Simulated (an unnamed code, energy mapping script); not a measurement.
# GdTe in the rock-salt structure: exchange couplings from total energies, part 2 of 2

Wanted: the magnetic order of GdTe in the rock-salt structure, its couplings and an estimate of its ordering temperature, by PBEsol+U (12 eV).

PBEsol with U = 12 eV on Gd f, ortho-atomic projectors; plane waves, U on orthogonalised atomic orbitals unless named otherwise, collinear spin, no spin–orbit coupling.

So far. Step 3 (Run 1 (parallel; cell A, 4 atoms)): The run ends ferromagnetic. Step 4 (Run 2 (compensated +−; cell A, 4 atoms)): The run ends antiferromagnetic, 0.91 meV a magnetic atom below the parallel order of its cell (energies taken at zero occupation width, not the printed F).

## (5) Run 3 (parallel; cell B, 4 atoms)

The parallel order again, as the reference for this cell.

This run holds the same structure in another cell (c 6.139 → 7.519 Å, α 90.0 → 73.2°, β 90.0 → 73.2°, γ 90.0 → 60.0°).

Input file input.yaml:

```yaml
crystal:
  lattice:
    - [0.0, -3.069465615, -3.069465615]
    - [-3.069465615, 0.0, -3.069465615]
    - [3.069465615, 3.069465615, -6.13893123]
  atoms:
    - { symbol: Gd, position: [0.5, 0.5, 0.5], spin: 7.0 }
    - { symbol: Gd, position: [0.0, 0.0, 0.0], spin: 7.0 }
    - { symbol: Te, position: [0.75, 0.75, 0.75] }
    - { symbol: Te, position: [0.25, 0.25, 0.25] }
magnetization:
  spin_polarized: true
kpoints:
  mp_grid: { grid: [9, 9, 9] }
hamiltonian:
  xc: pbesol
  hubbard:
    sites:
      - { species: Gd, l: f, u_eff: 12.0 }
      - { site: 0, l: f, u_eff: 12.0, starting_ns: [{ spin: up, occupation_matrix: gd1_major }, { spin: down, occupation_matrix: gd1_minor }] }
      - { site: 1, l: f, u_eff: 12.0, starting_ns: [{ spin: up, occupation_matrix: gd1_major }, { spin: down, occupation_matrix: gd1_minor }] }
    projectors: ortho-atomic
    occupation_matrices:
      gd1_major:
        matrix:
          - [0.999, 0.0, 0.0, 0.0, 0.0, 0.0, 0.0]
          - [0.0, 0.999, 0.0, 0.0, 0.0, 0.0, 0.0]
          - [0.0, 0.0, 0.999, 0.0, 0.0, 0.0, 0.0]
          - [0.0, 0.0, 0.0, 0.999, 0.0, 0.0, 0.0]
          - [0.0, 0.0, 0.0, 0.0, 0.999, 0.0, 0.0]
          - [0.0, 0.0, 0.0, 0.0, 0.0, 0.999, 0.0]
          - [0.0, 0.0, 0.0, 0.0, 0.0, 0.0, 0.999]
      gd1_minor:
        matrix:
          - [0.003, 0.0, 0.0, 0.0, 0.0, 0.0, 0.0]
          - [0.0, 0.002, 0.0, 0.0, 0.0, -0.001, 0.0]
          - [0.0, 0.0, 0.002, 0.0, 0.0, 0.0, 0.001]
          - [0.0, 0.0, 0.0, 0.001, 0.0, 0.0, 0.0]
          - [0.0, 0.0, 0.0, 0.0, 0.001, 0.0, 0.0]
          - [0.0, -0.001, 0.0, 0.0, 0.0, 0.002, 0.0]
          - [0.0, 0.0, 0.001, 0.0, 0.0, 0.0, 0.002]
scf:
  occupations: { method: fermi_dirac, width: 0.05 }
output:
  eigenvalues: true
```

Run with:

```sh
dft run input.yaml --threads 4 --pin off --max-ram 8192MiB --backend cpu --events-out ev --progress --plain --runs-dir out
```

Numbers of over 12 decimals in the logs are rounded to 6 here.

What it wrote:

```text
[...]
Crystal: 4 atoms, lattice volume = 115.677 Å³
Basis set: ecut = 420 eV, 2297 PW (Γ)
Bands: 50, of which v1, the nominal top of the filled ones, is band 34 counted from 1 (33 counted from 0)
Symmetry: 8 space group operations
k-points: 205 of 729
[...]
Starting moments: Σ|m| = 14 μB on 2 of 4 sites
[...]
k-point 1 ↑: bands = [... 30 lower, 1.1570, 1.1578, 1.1596, 1.8822, 7.2525, 9.2787, 9.2787, 11.2162, ... 12 higher]
  k-point 2 ↑: bands = [... 30 lower, 1.1543, 1.1580, 1.1594, 1.7597, 7.5329, 9.3956, 9.3956, 10.5773, ... 12 higher]
  k-point 204 ↓: bands = [... 30 lower, 16.0680, 16.1905, 16.7985, 16.8432, 17.3476, 17.4046, 17.9150, 18.1486, ... 12 higher]
Occupation matrices written to <dir>
[key lines of the parts left out:]
SCF converged after 14 iterations
Magnetization: 14.5595 μB (41.2797 up, 26.7203 down)
Free energy (F): -32263.996877 eV
Fermi energy:    13.560021 eV
```

Wall time 57 s (4 threads of Arm Neoverse V2, shared host); peak memory 1.9 GiB.

The run ends ferromagnetic. For each magnetic atom its energy differs from the parallel run of the first cell by -2.43 meV, an error that one common reference would have brought in.

## (6) Order 4: compensated +−, cell B of 4 atoms

This order reverses 6 of the 12 neighbours at 4.34 Å and 6 of the 6 neighbours at 6.14 Å, counted for an average magnetic atom.

Edit input.yaml of step 5 so:

```diff
@@ -7,3 +7,3 @@
     - { symbol: Gd, position: [0.5, 0.5, 0.5], spin: 7.0 }
-    - { symbol: Gd, position: [0.0, 0.0, 0.0], spin: 7.0 }
+    - { symbol: Gd, position: [0.0, 0.0, 0.0], spin: -7.0 }
     - { symbol: Te, position: [0.75, 0.75, 0.75] }
@@ -20,3 +20,3 @@
       - { site: 0, l: f, u_eff: 12.0, starting_ns: [{ spin: up, occupation_matrix: gd1_major }, { spin: down, occupation_matrix: gd1_minor }] }
-      - { site: 1, l: f, u_eff: 12.0, starting_ns: [{ spin: up, occupation_matrix: gd1_major }, { spin: down, occupation_matrix: gd1_minor }] }
+      - { site: 1, l: f, u_eff: 12.0, starting_ns: [{ spin: up, occupation_matrix: gd1_minor }, { spin: down, occupation_matrix: gd1_major }] }
     projectors: ortho-atomic
```

What it wrote:

```text
[...]
Crystal: 4 atoms, lattice volume = 115.677 Å³
Basis set: ecut = 420 eV, 2297 PW (Γ)
Bands: 50, of which v1, the nominal top of the filled ones, is band 34 counted from 1 (33 counted from 0)
Symmetry: 4 space group operations
k-points: 205 of 729
[...]
Starting moments: Σ|m| = 14 μB on 2 of 4 sites
[...]
k-point 1 ↑: bands = [... 30 lower, 11.1944, 11.3288, 11.3288, 13.2604, 13.2604, 13.2939, 14.1071, 14.1071, ... 12 higher]
  k-point 2 ↑: bands = [... 30 lower, 10.5963, 11.0005, 11.0005, 13.3899, 13.3899, 13.3970, 14.5739, 14.5739, ... 12 higher]
  k-point 204 ↓: bands = [... 30 lower, 9.3520, 9.5932, 9.7178, 13.1793, 13.9456, 15.0709, 15.1764, 15.5280, ... 12 higher]
Occupation matrices written to <dir>
[key lines of the parts left out:]
SCF converged after 14 iterations
Magnetization: 0.0000 μB (34.0000 up, 34.0000 down)
Free energy (F): -32264.044701 eV
Fermi energy:    13.507179 eV
```

Wall time 29 s (4 threads); peak memory 1.9 GiB.

The run ends antiferromagnetic, 24.18 meV a magnetic atom below the parallel order of its cell (energies taken at zero occupation width, not the printed F).

## (7) Order 5: parallel, cell C of 6 atoms

The parallel order again, as the reference for this cell.

Edit input.yaml of step 6 so:

```diff
@@ -2,10 +2,12 @@
   lattice:
-    - [0.0, -3.069465615, -3.069465615]
+    - [0.0, 3.069465615, 3.069465615]
     - [-3.069465615, 0.0, -3.069465615]
-    - [3.069465615, 3.069465615, -6.13893123]
+    - [-6.13893123, -6.13893123, 6.13893123]
   atoms:
-    - { symbol: Gd, position: [0.5, 0.5, 0.5], spin: 7.0 }
-    - { symbol: Gd, position: [0.0, 0.0, 0.0], spin: -7.0 }
-    - { symbol: Te, position: [0.75, 0.75, 0.75] }
-    - { symbol: Te, position: [0.25, 0.25, 0.25] }
+    - { symbol: Gd, position: [0.0, 0.0, 0.0], spin: 7.0 }
+    - { symbol: Gd, position: [0.333333333, 0.666666667, 0.666666667], spin: 7.0 }
+    - { symbol: Gd, position: [0.666666667, 0.333333333, 0.333333333], spin: 7.0 }
+    - { symbol: Te, position: [0.666666667, 0.333333333, 0.833333333] }
+    - { symbol: Te, position: [0.0, 0.0, 0.5] }
+    - { symbol: Te, position: [0.333333333, 0.666666667, 0.166666667] }
 magnetization:
@@ -13,3 +15,3 @@
 kpoints:
-  mp_grid: { grid: [9, 9, 9] }
+  mp_grid: { grid: [8, 8, 3] }
 hamiltonian:
@@ -20,3 +22,4 @@
       - { site: 0, l: f, u_eff: 12.0, starting_ns: [{ spin: up, occupation_matrix: gd1_major }, { spin: down, occupation_matrix: gd1_minor }] }
-      - { site: 1, l: f, u_eff: 12.0, starting_ns: [{ spin: up, occupation_matrix: gd1_minor }, { spin: down, occupation_matrix: gd1_major }] }
+      - { site: 1, l: f, u_eff: 12.0, starting_ns: [{ spin: up, occupation_matrix: gd1_major }, { spin: down, occupation_matrix: gd1_minor }] }
+      - { site: 2, l: f, u_eff: 12.0, starting_ns: [{ spin: up, occupation_matrix: gd1_major }, { spin: down, occupation_matrix: gd1_minor }] }
     projectors: ortho-atomic
```

What it wrote:

```text
[...]
Crystal: 6 atoms, lattice volume = 173.516 Å³
Basis set: ecut = 420 eV, 3401 PW (Γ)
Bands: 74, of which v1, the nominal top of the filled ones, is band 51 counted from 1 (50 counted from 0)
Symmetry: 12 space group operations
k-points: 57 of 192
[...]
Starting moments: Σ|m| = 21 μB on 3 of 6 sites
[...]
k-point 0 ↑: bands = [... 47 lower, 1.1642, 1.1642, 1.5928, 1.5928, 7.9596, 7.9596, 9.5833, 9.5833, ... 19 higher]
  k-point 1 ↑: bands = [... 47 lower, 1.1636, 1.1646, 1.2792, 1.8820, 7.2448, 9.1561, 9.2739, 9.2739, ... 19 higher]
  k-point 2 ↑: bands = [... 47 lower, 1.1603, 1.1625, 1.5791, 1.6044, 7.9606, 7.9951, 9.4595, 9.4740, ... 19 higher]
  k-point 56 ↓: bands = [... 47 lower, 16.3211, 16.3498, 16.7053, 16.8612, 16.9324, 17.3137, 17.4696, 17.5737, ... 19 higher]
Occupation matrices written to <dir>
[key lines of the parts left out:]
SCF converged after 14 iterations
Magnetization: 21.9795 μB (61.9897 up, 40.0103 down)
Free energy (F): -48396.006460 eV
Fermi energy:    13.554060 eV
```

It took 39 s on 4 threads; peak memory 1.5 GiB.

The run ends ferromagnetic. For each magnetic atom its energy differs from the parallel run of the first cell by -6.84 meV, an error that one common reference would have brought in.

## (8) Order 6: uncompensated ++−, cell C of 6 atoms

This order reverses 4 of the 12 neighbours at 4.34 Å and 4 of the 6 neighbours at 6.14 Å, counted for an average magnetic atom.

Edit input.yaml of step 7 so:

```diff
@@ -8,3 +8,3 @@
     - { symbol: Gd, position: [0.333333333, 0.666666667, 0.666666667], spin: 7.0 }
-    - { symbol: Gd, position: [0.666666667, 0.333333333, 0.333333333], spin: 7.0 }
+    - { symbol: Gd, position: [0.666666667, 0.333333333, 0.333333333], spin: -7.0 }
     - { symbol: Te, position: [0.666666667, 0.333333333, 0.833333333] }
@@ -23,3 +23,3 @@
       - { site: 1, l: f, u_eff: 12.0, starting_ns: [{ spin: up, occupation_matrix: gd1_major }, { spin: down, occupation_matrix: gd1_minor }] }
-      - { site: 2, l: f, u_eff: 12.0, starting_ns: [{ spin: up, occupation_matrix: gd1_major }, { spin: down, occupation_matrix: gd1_minor }] }
+      - { site: 2, l: f, u_eff: 12.0, starting_ns: [{ spin: up, occupation_matrix: gd1_minor }, { spin: down, occupation_matrix: gd1_major }] }
     projectors: ortho-atomic
```

What it wrote:

```text
[...]
Crystal: 6 atoms, lattice volume = 173.516 Å³
Basis set: ecut = 420 eV, 3401 PW (Γ)
Bands: 74, of which v1, the nominal top of the filled ones, is band 51 counted from 1 (50 counted from 0)
Symmetry: 4 space group operations
k-points: 57 of 192
[...]
Starting moments: Σ|m| = 21 μB on 3 of 6 sites
[...]
k-point 1 ↑: bands = [... 47 lower, 9.3305, 10.2219, 10.2219, 10.5902, 10.9926, 10.9926, 13.2418, 13.2418, ... 19 higher]
  k-point 2 ↑: bands = [... 47 lower, 9.5185, 9.7135, 9.8509, 10.4356, 10.9589, 11.0335, 13.0428, 13.4394, ... 19 higher]
  k-point 56 ↓: bands = [... 47 lower, 13.0818, 15.1240, 15.1929, 15.3478, 15.4654, 15.8121, 15.9302, 16.1852, ... 19 higher]
Occupation matrices written to <dir>
[key lines of the parts left out:]
SCF converged after 13 iterations
Magnetization: 7.3990 μB (54.6995 up, 47.3005 down)
Free energy (F): -48396.019014 eV
Fermi energy:    13.522485 eV
```

Run time: 31 s. Hardware: 4 threads; peak memory 1.5 GiB; 2 min of CPU time.

The run ends ferrimagnetic, 3.06 meV a magnetic atom below the parallel order of its cell (energies taken at zero occupation width, not the printed F).

## (9) Parallel start in cell D (6 atoms)

The parallel order again, as the reference for this cell.

This run holds the same structure in another cell (c 10.633 → 9.707 Å, α 90.0 → 102.9°, β 90.0 → 102.9°, γ 120.0 → 90.0°).

Edit input.yaml of step 8 so:

```diff
@@ -3,11 +3,11 @@
     - [0.0, 3.069465615, 3.069465615]
-    - [-3.069465615, 0.0, -3.069465615]
-    - [-6.13893123, -6.13893123, 6.13893123]
+    - [0.0, 3.069465615, -3.069465615]
+    - [-9.208396845, -3.069465615, 0.0]
   atoms:
     - { symbol: Gd, position: [0.0, 0.0, 0.0], spin: 7.0 }
-    - { symbol: Gd, position: [0.333333333, 0.666666667, 0.666666667], spin: 7.0 }
-    - { symbol: Gd, position: [0.666666667, 0.333333333, 0.333333333], spin: -7.0 }
-    - { symbol: Te, position: [0.666666667, 0.333333333, 0.833333333] }
-    - { symbol: Te, position: [0.0, 0.0, 0.5] }
-    - { symbol: Te, position: [0.333333333, 0.666666667, 0.166666667] }
+    - { symbol: Gd, position: [0.333333333, 0.333333333, 0.666666667], spin: 7.0 }
+    - { symbol: Gd, position: [0.666666667, 0.666666667, 0.333333333], spin: 7.0 }
+    - { symbol: Te, position: [0.833333333, 0.833333333, 0.666666667] }
+    - { symbol: Te, position: [0.166666667, 0.166666667, 0.333333333] }
+    - { symbol: Te, position: [0.5, 0.5, 0.0] }
 magnetization:
@@ -15,3 +15,3 @@
 kpoints:
-  mp_grid: { grid: [8, 8, 3] }
+  mp_grid: { grid: [8, 8, 8] }
 hamiltonian:
@@ -23,3 +23,3 @@
       - { site: 1, l: f, u_eff: 12.0, starting_ns: [{ spin: up, occupation_matrix: gd1_major }, { spin: down, occupation_matrix: gd1_minor }] }
-      - { site: 2, l: f, u_eff: 12.0, starting_ns: [{ spin: up, occupation_matrix: gd1_minor }, { spin: down, occupation_matrix: gd1_major }] }
+      - { site: 2, l: f, u_eff: 12.0, starting_ns: [{ spin: up, occupation_matrix: gd1_major }, { spin: down, occupation_matrix: gd1_minor }] }
     projectors: ortho-atomic
```

What it wrote:

```text
[...]
Crystal: 6 atoms, lattice volume = 173.516 Å³
Basis set: ecut = 420 eV, 3375 PW (Γ)
Bands: 74, of which v1, the nominal top of the filled ones, is band 51 counted from 1 (50 counted from 0)
Symmetry: 24 space group operations
k-points: 95 of 512
[...]
Starting moments: Σ|m| = 21 μB on 3 of 6 sites
[...]
k-point 1 ↑: bands = [... 47 lower, 1.1611, 1.1611, 1.3281, 1.3466, 8.3533, 8.3567, 10.4270, 10.4270, ... 19 higher]
  k-point 2 ↑: bands = [... 47 lower, 1.1599, 1.1599, 1.2754, 1.3111, 8.4689, 8.5396, 10.4166, 10.4166, ... 19 higher]
  k-point 94 ↓: bands = [... 47 lower, 15.8916, 16.8701, 16.8701, 17.0031, 17.0040, 17.0098, 17.0098, 17.6603, ... 19 higher]
Occupation matrices written to <dir>
[key lines of the parts left out:]
SCF converged after 14 iterations
Magnetization: 21.9924 μB (61.9962 up, 40.0038 down)
Free energy (F): -48396.001006 eV
Fermi energy:    13.539609 eV
```

It took 60 s on 4 threads; peak memory 2.1 GiB; 3.9 min of CPU time.

The run ends ferromagnetic. For each magnetic atom its energy differs from the parallel run of the first cell by -4.54 meV, an error that one common reference would have brought in.

## (10) Uncompensated ++− start in cell D (6 atoms)

This order reverses 5.33 of the 12 neighbours at 4.34 Å and 1.33 of the 6 neighbours at 6.14 Å, counted for an average magnetic atom.

Edit input.yaml of step 9 so:

```diff
@@ -8,3 +8,3 @@
     - { symbol: Gd, position: [0.333333333, 0.333333333, 0.666666667], spin: 7.0 }
-    - { symbol: Gd, position: [0.666666667, 0.666666667, 0.333333333], spin: 7.0 }
+    - { symbol: Gd, position: [0.666666667, 0.666666667, 0.333333333], spin: -7.0 }
     - { symbol: Te, position: [0.833333333, 0.833333333, 0.666666667] }
@@ -23,3 +23,3 @@
       - { site: 1, l: f, u_eff: 12.0, starting_ns: [{ spin: up, occupation_matrix: gd1_major }, { spin: down, occupation_matrix: gd1_minor }] }
-      - { site: 2, l: f, u_eff: 12.0, starting_ns: [{ spin: up, occupation_matrix: gd1_major }, { spin: down, occupation_matrix: gd1_minor }] }
+      - { site: 2, l: f, u_eff: 12.0, starting_ns: [{ spin: up, occupation_matrix: gd1_minor }, { spin: down, occupation_matrix: gd1_major }] }
     projectors: ortho-atomic
```

What it wrote:

```text
[...]
Crystal: 6 atoms, lattice volume = 173.516 Å³
Basis set: ecut = 420 eV, 3375 PW (Γ)
Bands: 74, of which v1, the nominal top of the filled ones, is band 51 counted from 1 (50 counted from 0)
Symmetry: 8 space group operations
k-points: 95 of 512
[...]
Starting moments: Σ|m| = 21 μB on 3 of 6 sites
[...]
k-point 1 ↑: bands = [... 47 lower, 10.4549, 10.5328, 10.5328, 11.1910, 11.4166, 11.4166, 11.5540, 11.9808, ... 19 higher]
  k-point 2 ↑: bands = [... 47 lower, 10.4434, 10.5853, 10.6114, 10.6114, 11.2478, 11.2478, 11.4832, 12.1325, ... 19 higher]
  k-point 94 ↓: bands = [... 47 lower, 13.1053, 13.4941, 14.7575, 15.1291, 15.3692, 15.4133, 15.5268, 15.8429, ... 19 higher]
Occupation matrices written to <dir>
[key lines of the parts left out:]
SCF converged after 12 iterations
Magnetization: 7.3819 μB (54.6909 up, 47.3091 down)
Free energy (F): -48396.000349 eV
Fermi energy:    13.533543 eV
```

Wall time 47 s (4 threads); peak memory 2.1 GiB.

The run ends ferrimagnetic, 0.98 meV a magnetic atom above the parallel order of its cell (energies taken at zero occupation width, not the printed F).

## (11) Mapping onto a Heisenberg model

Each energy difference is a sum of couplings weighted by the pairs that the order reverses. A few near shells are fitted to the differences by least squares. Energies are those extrapolated to zero occupation width, not the free energies F.

Energies from the parallel order of the same cell:

| order | atoms | energy (meV a magnetic atom) | moments (μB) | moments kept as typed | opposed neighbours at 4.34, 6.14 Å |
| --- | --- | --- | --- | --- | --- |
| parallel in cell A | 4 | 0.00 | 7.15 | yes | 0, 0 |
| compensated +− in cell A | 4 | -0.91 | 7.14 | yes | 8, 0 |
| parallel in cell B | 4 | 0.00 | 7.14 | yes | 0, 0 |
| compensated +− in cell B | 4 | -24.18 | 7.21 | yes | 6, 6 |
| parallel in cell C | 6 | 0.00 | 7.16 | yes | 0, 0 |
| uncompensated ++− in cell C | 6 | -3.06 | 7.18 | yes | 4, 4 |
| parallel in cell D | 6 | 0.00 | 7.16 | yes | 0, 0 |
| uncompensated ++− in cell D | 6 | 0.98 | 7.16 to 7.17 | yes | 5.33, 1.33 |

Fitted to E = −Σ J e·e over ordered pairs of unit vectors (J > 0 favours parallel moments):

| pair | distance (Å) | neighbours | J (meV) |
| --- | --- | --- | --- |
| Gd–Gd | 4.34 | 12 | 0.0765 |
| Gd–Gd | 6.14 | 6 | -1.53 |

Adding the shell at 7.52 Å gives -2.1, -1.7 and 0.95 meV.

Limits of this fit: it misses the energies by up to 8.6 meV, so no temperature is drawn; the parallel runs differ by 6.8 meV between cells, so mesh or basis is not converged.

## (12) Comparison

The first set of orders, under PBEsol+U (1.98 eV), took 19 min of CPU time summed over its finished orders (seed run apart), these 18 min.

| quantity | this set | first set |
| --- | --- | --- |
| J at 4.34 Å, meV | 0.0765 | -0.494 |
| J at 6.14 Å, meV | -1.53 | -2.09 |

The coupling that led in the first set goes from -2.09 to -1.53 meV.

## (13) Summary of results

| Property | Result |
| --- | --- |
| lowest order tried | compensated +− in cell B |
| largest fitted value, Gd–Gd at 6.14 Å | -1.53 meV |

In words: Of the orders tried, GdTe in the rock-salt structure prefers the order “compensated +− in cell B” under PBEsol+U (12 eV), with 6 of 12 neighbours at 4.34 Å and 6 of 6 neighbours at 6.14 Å opposed. The coupling at 6.14 Å is 0.73 times that of the first set, at 0.96 times the CPU time. The largest fitted coupling is the Gd–Gd pair at 6.14 Å, antiferromagnetic at -1.5 meV, across a ligand at about 180°. The orders also reverse pairs at 7.52 and 8.68 Å, which are not fitted, so the fitted values hold their part too. With 4 differences for 2 couplings the fit misses by 8.6 meV at most, which is not small: farther shells, terms beyond the Heisenberg form or the mesh can cause that. In the fitted orders moments change by up to 0.91 % against the parallel run of the same cell, so their size stays put. Every order is gapless on its mesh at this level. In a metal exchange reaches farther, and a short model of fixed moments is less apt. The fit is in doubt: the parallel runs differ by 6.8 meV between cells, so mesh or basis is not converged. The couplings are then rough, the small ones most of all. The cell was built from a prototype and relaxed; a distortion that needs a larger cell, or another structure that the compound may prefer, is not captured.

[Logs and program files are shortened in this print: banners, set-up blocks, solver, clock and traceback lines can be left out without a mark of their own.]

[Logs are printed without paths, hosts, clocks, repeated set-up lines and the standing remarks that a program may print on its own settings, such as how far it seeks lower states.]

[Hosts, paths, dates, database ids (printed as entryN), source tags and the programs' standing remarks are cut or masked in the printed files.]

[Where a cell is said to come from a database of computed structures, the database is the Materials Project.]
